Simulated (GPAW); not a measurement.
# Ballistic transport through CN in line between two Pd chains, cheap and dear, part 2 of 2

How well does CN in line between two Pd chains conduct at low bias, and how far do basis and functional move the answer?

GPAW 26.7.0; GPAW LCAO, PAW setups; Landauer transmission from Green's functions with principal layers (ASE), zero bias.

So far, transmission at the Fermi level (one spin): step 2 (GPAW, dzp, PBE, GPAW) 1.98; step 3 (basis szp(dzp), PBE, GPAW) 1.39; step 4 (basis sz(dzp), PBE, GPAW) 1.40; step 5 (RPBE) 1.94.

### Step 7. The levels side by side (continued)

Table of transmission, zone mean, sum over the listed spins by energy, zero at the Fermi level:

```
energy (eV)     dzp     szp      sz  dzp-RPBE
     -2.000    1.71    1.68    1.50      1.70
     -1.800    1.68    1.71    1.55      1.67
     -1.600    1.80    1.83    1.73      1.80
     -1.400    1.89    1.88    1.85      1.89
     -1.200    1.90    1.90    1.89      1.90
     -1.100    1.92    1.92    1.90      1.91
     -1.000    1.94    1.93    1.89      1.94
     -0.950    1.96    1.93    1.88      1.96
     -0.800    2.01    1.89    1.79      2.01
     -0.600    2.05    1.76    1.64      2.05
     -0.500    2.09    1.72    1.60      2.08
     -0.400    1.99    1.73    1.60      1.99
     -0.200    2.07    1.68    1.56      2.04
     -0.100    2.10    1.67    1.59      2.05
      0.000    1.98    1.39    1.40      1.94
      0.200   0.474   0.214   0.233     0.496
      0.400  0.0935  0.0542  0.0537     0.101
      0.600  0.0438  0.0307  0.0305    0.0472
      0.800  0.0308  0.0243  0.0251    0.0329
      1.000  0.0259  0.0225  0.0245    0.0275
      1.200  0.0235  0.0223  0.0256    0.0250
      1.400  0.0221  0.0226  0.0275    0.0237
      1.600  0.0212  0.0230  0.0297    0.0226
      1.800  0.0205  0.0234  0.0318    0.0218
      2.000  0.0200  0.0238  0.0337    0.0213
```

### Step 8. Broadening 0.01

The broadening keeps the Green's functions finite; too large a value absorbs electrons where channels are open and leaks them where none are.

This step: GPAW LCAO, PAW setups; Landauer transmission from Green's functions with principal layers (ASE), zero bias (GPAW 26.7.0).

Contents of run.py:

```python
import json
import numpy as np
from ase import Atoms
from ase.transport.calculators import TransportCalculator
from gpaw import GPAW, FermiDirac
from gpaw.lcao.tools import get_lcao_hamiltonian
from scipy.linalg import eigh

# The junction with lead layers at both ends, along the third cell vector
device = Atoms(
    ['Pd', 'Pd', 'Pd', 'Pd', 'Pd', 'Pd', 'Pd', 'C', 'N', 'Pd', 'Pd', 'Pd', 'Pd', 'Pd', 'Pd', 'Pd'],
    positions=[
        [4.50000, 4.50000, 1.25000],
        [4.50000, 4.50000, 3.75000],
        [4.50000, 4.50000, 6.25000],
        [4.50000, 4.50000, 8.75000],
        [4.50000, 4.50000, 11.25000],
        [4.50000, 4.50000, 13.75000],
        [4.50000, 4.50000, 16.25000],
        [4.50000, 4.50000, 18.10850],
        [4.50000, 4.50000, 19.28850],
        [4.50000, 4.50000, 21.12290],
        [4.50000, 4.50000, 23.62290],
        [4.50000, 4.50000, 26.12290],
        [4.50000, 4.50000, 28.62290],
        [4.50000, 4.50000, 31.12290],
        [4.50000, 4.50000, 33.62290],
        [4.50000, 4.50000, 36.12290]],
    cell=[[9.0, 0.0, 0.0], [0.0, 9.0, 0.0], [0.0, 0.0, 37.3729]],
    pbc=True)

# One principal layer of the lead: the first 5 atoms of the device
lead = Atoms(
    ['Pd', 'Pd', 'Pd', 'Pd', 'Pd'],
    positions=[
        [4.50000, 4.50000, 1.25000],
        [4.50000, 4.50000, 3.75000],
        [4.50000, 4.50000, 6.25000],
        [4.50000, 4.50000, 8.75000],
        [4.50000, 4.50000, 11.25000]],
    cell=[[9.0, 0.0, 0.0], [0.0, 9.0, 0.0], [0.0, 0.0, 12.5]],
    pbc=True)

settings = dict(mode='lcao', basis='dzp', xc='PBE', h=0.18,
                occupations=FermiDirac(0.1), maxiter=250,
                mixer=dict(beta=0.1, nmaxold=8, weight=100.0),
                convergence=dict(density=0.0001))
energies = np.arange(-2, 2 + 1e-9, 0.05)
eta = 0.01
n1, n2 = 1, 1
# k and -k transmit alike, so half of the mesh across the current serves
mesh = [(i, j) for i in range(n1) for j in range(n2) if (i, j) <= (-i % n1, -j % n2)]
weights = np.array([1 if (i, j) == (-i % n1, -j % n2) else 2 for i, j in mesh]) / (n1 * n2)

# [... helper functions left out ...]
fermi_lead = ground_state(lead, (1, 1, 9), 'lead.txt')
fermi_device = ground_state(device, (1, 1, 2), 'device.txt')
# [... loop over the mesh left out, but for ...]
        # Shift the lead onto the potential of the device's first layer
        shift = ((H[:, 0, 0] - H0[:, 0, 0]) / S0[0, 0]).real.mean()
# [...]
kT = 8.617333e-5 * 300
bias = [0.1, 0.2, 0.5, 1.0, 1.5, 2.0]
# [... integrals and printing left out ...]
```

Started as:

```sh
$ OMP_NUM_THREADS=1 OPENBLAS_NUM_THREADS=1 python run.py
```

Wall time 7.7 min (1 thread of Arm Neoverse V1, shared host); peak memory 2.3 GiB.

The run finished with changed settings (eta = 0.01); it serves as a test.

Side by side:

```
                                  quantity  this run  sound run  difference
                          conductance (G₀)    1.2565     1.9204      -0.664
transmission at the Fermi level (one spin)    1.3078     1.9847      -0.677
```

One result that differs is the conductance, 1.26 G₀ against 1.92 G₀.

### Step 9. Another change of settings

A last run, with other settings again.

Edit run.py of step 8 so:

```diff
@@ -40,3 +40,3 @@
         [4.50000, 4.50000, 11.25000]],
-    cell=[[9.0, 0.0, 0.0], [0.0, 9.0, 0.0], [0.0, 0.0, 12.5]],
+    cell=[[9.0, 0.0, 0.0], [0.0, 9.0, 0.0], [0.0, 0.0, 14.375]],
     pbc=True)
@@ -44,3 +44,3 @@
 settings = dict(mode='lcao', basis='dzp', xc='PBE', h=0.18,
-                occupations=FermiDirac(0.1), maxiter=250,
+                occupations=FermiDirac(0.1), maxiter=60,
                 mixer=dict(beta=0.1, nmaxold=8, weight=100.0),
@@ -48,3 +48,3 @@
 energies = np.arange(-2, 2 + 1e-9, 0.05)
-eta = 0.01
+eta = 0.0001
 n1, n2 = 1, 1
```

Wall time 8.5 min (1 thread); peak memory 2.3 GiB.

The run finished. A setting was moved off its sound value on purpose, so it serves as a test and not as the result.

The fault put into the input: a lead period that doesn't match its atoms (period = 14.375).

The two runs compared:

```
                                           quantity   this run   sound run  difference
                                   conductance (G₀)   2.099e-4      1.9204       -1.92
largest coupling past the next principal layer (eV)  1.225e-10    1.071e-4     -1.1e-4
   largest misfit of the first principal layer (eV)    0.88665     0.22778       0.659
                    shift that aligns the lead (eV)   -0.31106  -0.0016086      -0.309
         transmission at the Fermi level (one spin)  8.473e-10      1.9847       -1.98
```

The two runs differ clearly in the transmission at the Fermi level (one spin): 8.5e-10 against 1.98.

### Step 10. Results

```
conductance                                        : 1.92 G₀
transmission at the Fermi level, mean of the spins : 1.98
```

What this shows: In the dzp basis the junction conducts 1.92 G₀ at 300 K, with T = 1.98 a spin at the Fermi level; no smaller basis tried comes within 10 % of that conductance. At the Fermi level the three most open eigenchannels pass 0.75, 0.61 and 0.61. Measured against the first run (dzp), the nearest curve is that of dzp-RPBE (r.m.s. 0.026) and the farthest that of sz (0.24). Over the compared runs wall time goes from 235 s (sz) to 483 s (dzp-RPBE), on a shared host. The geometry was built from estimated bond lengths and not relaxed, so the numbers describe this model structure. The run had no spin polarisation, so a magnetic state, which chains and small molecules with open shells often have, wasn't tested. An evenly spaced straight chain is an idealisation: free chains tend to dimerise, zigzag or, where a band edge lies near the Fermi level, turn magnetic. The currents use the zero-bias T(E) throughout, which holds only while the bias is small against the distance to the nearest feature. Within about eight thermal energies of the Fermi level ln T(E) bends sharply from one computed energy to the next, or the lead's channel count changes, so the thermal averages, above all the thermopower, rest on an interpolation that may be rough.

[Logs are printed without paths, hosts, clocks, repeated set-up lines and the standing remarks that a program may print on its own settings, such as how far it seeks lower states.]

[Hosts, paths, dates, database ids (printed as entryN), source tags and the programs' standing remarks are cut or masked in the printed files.]
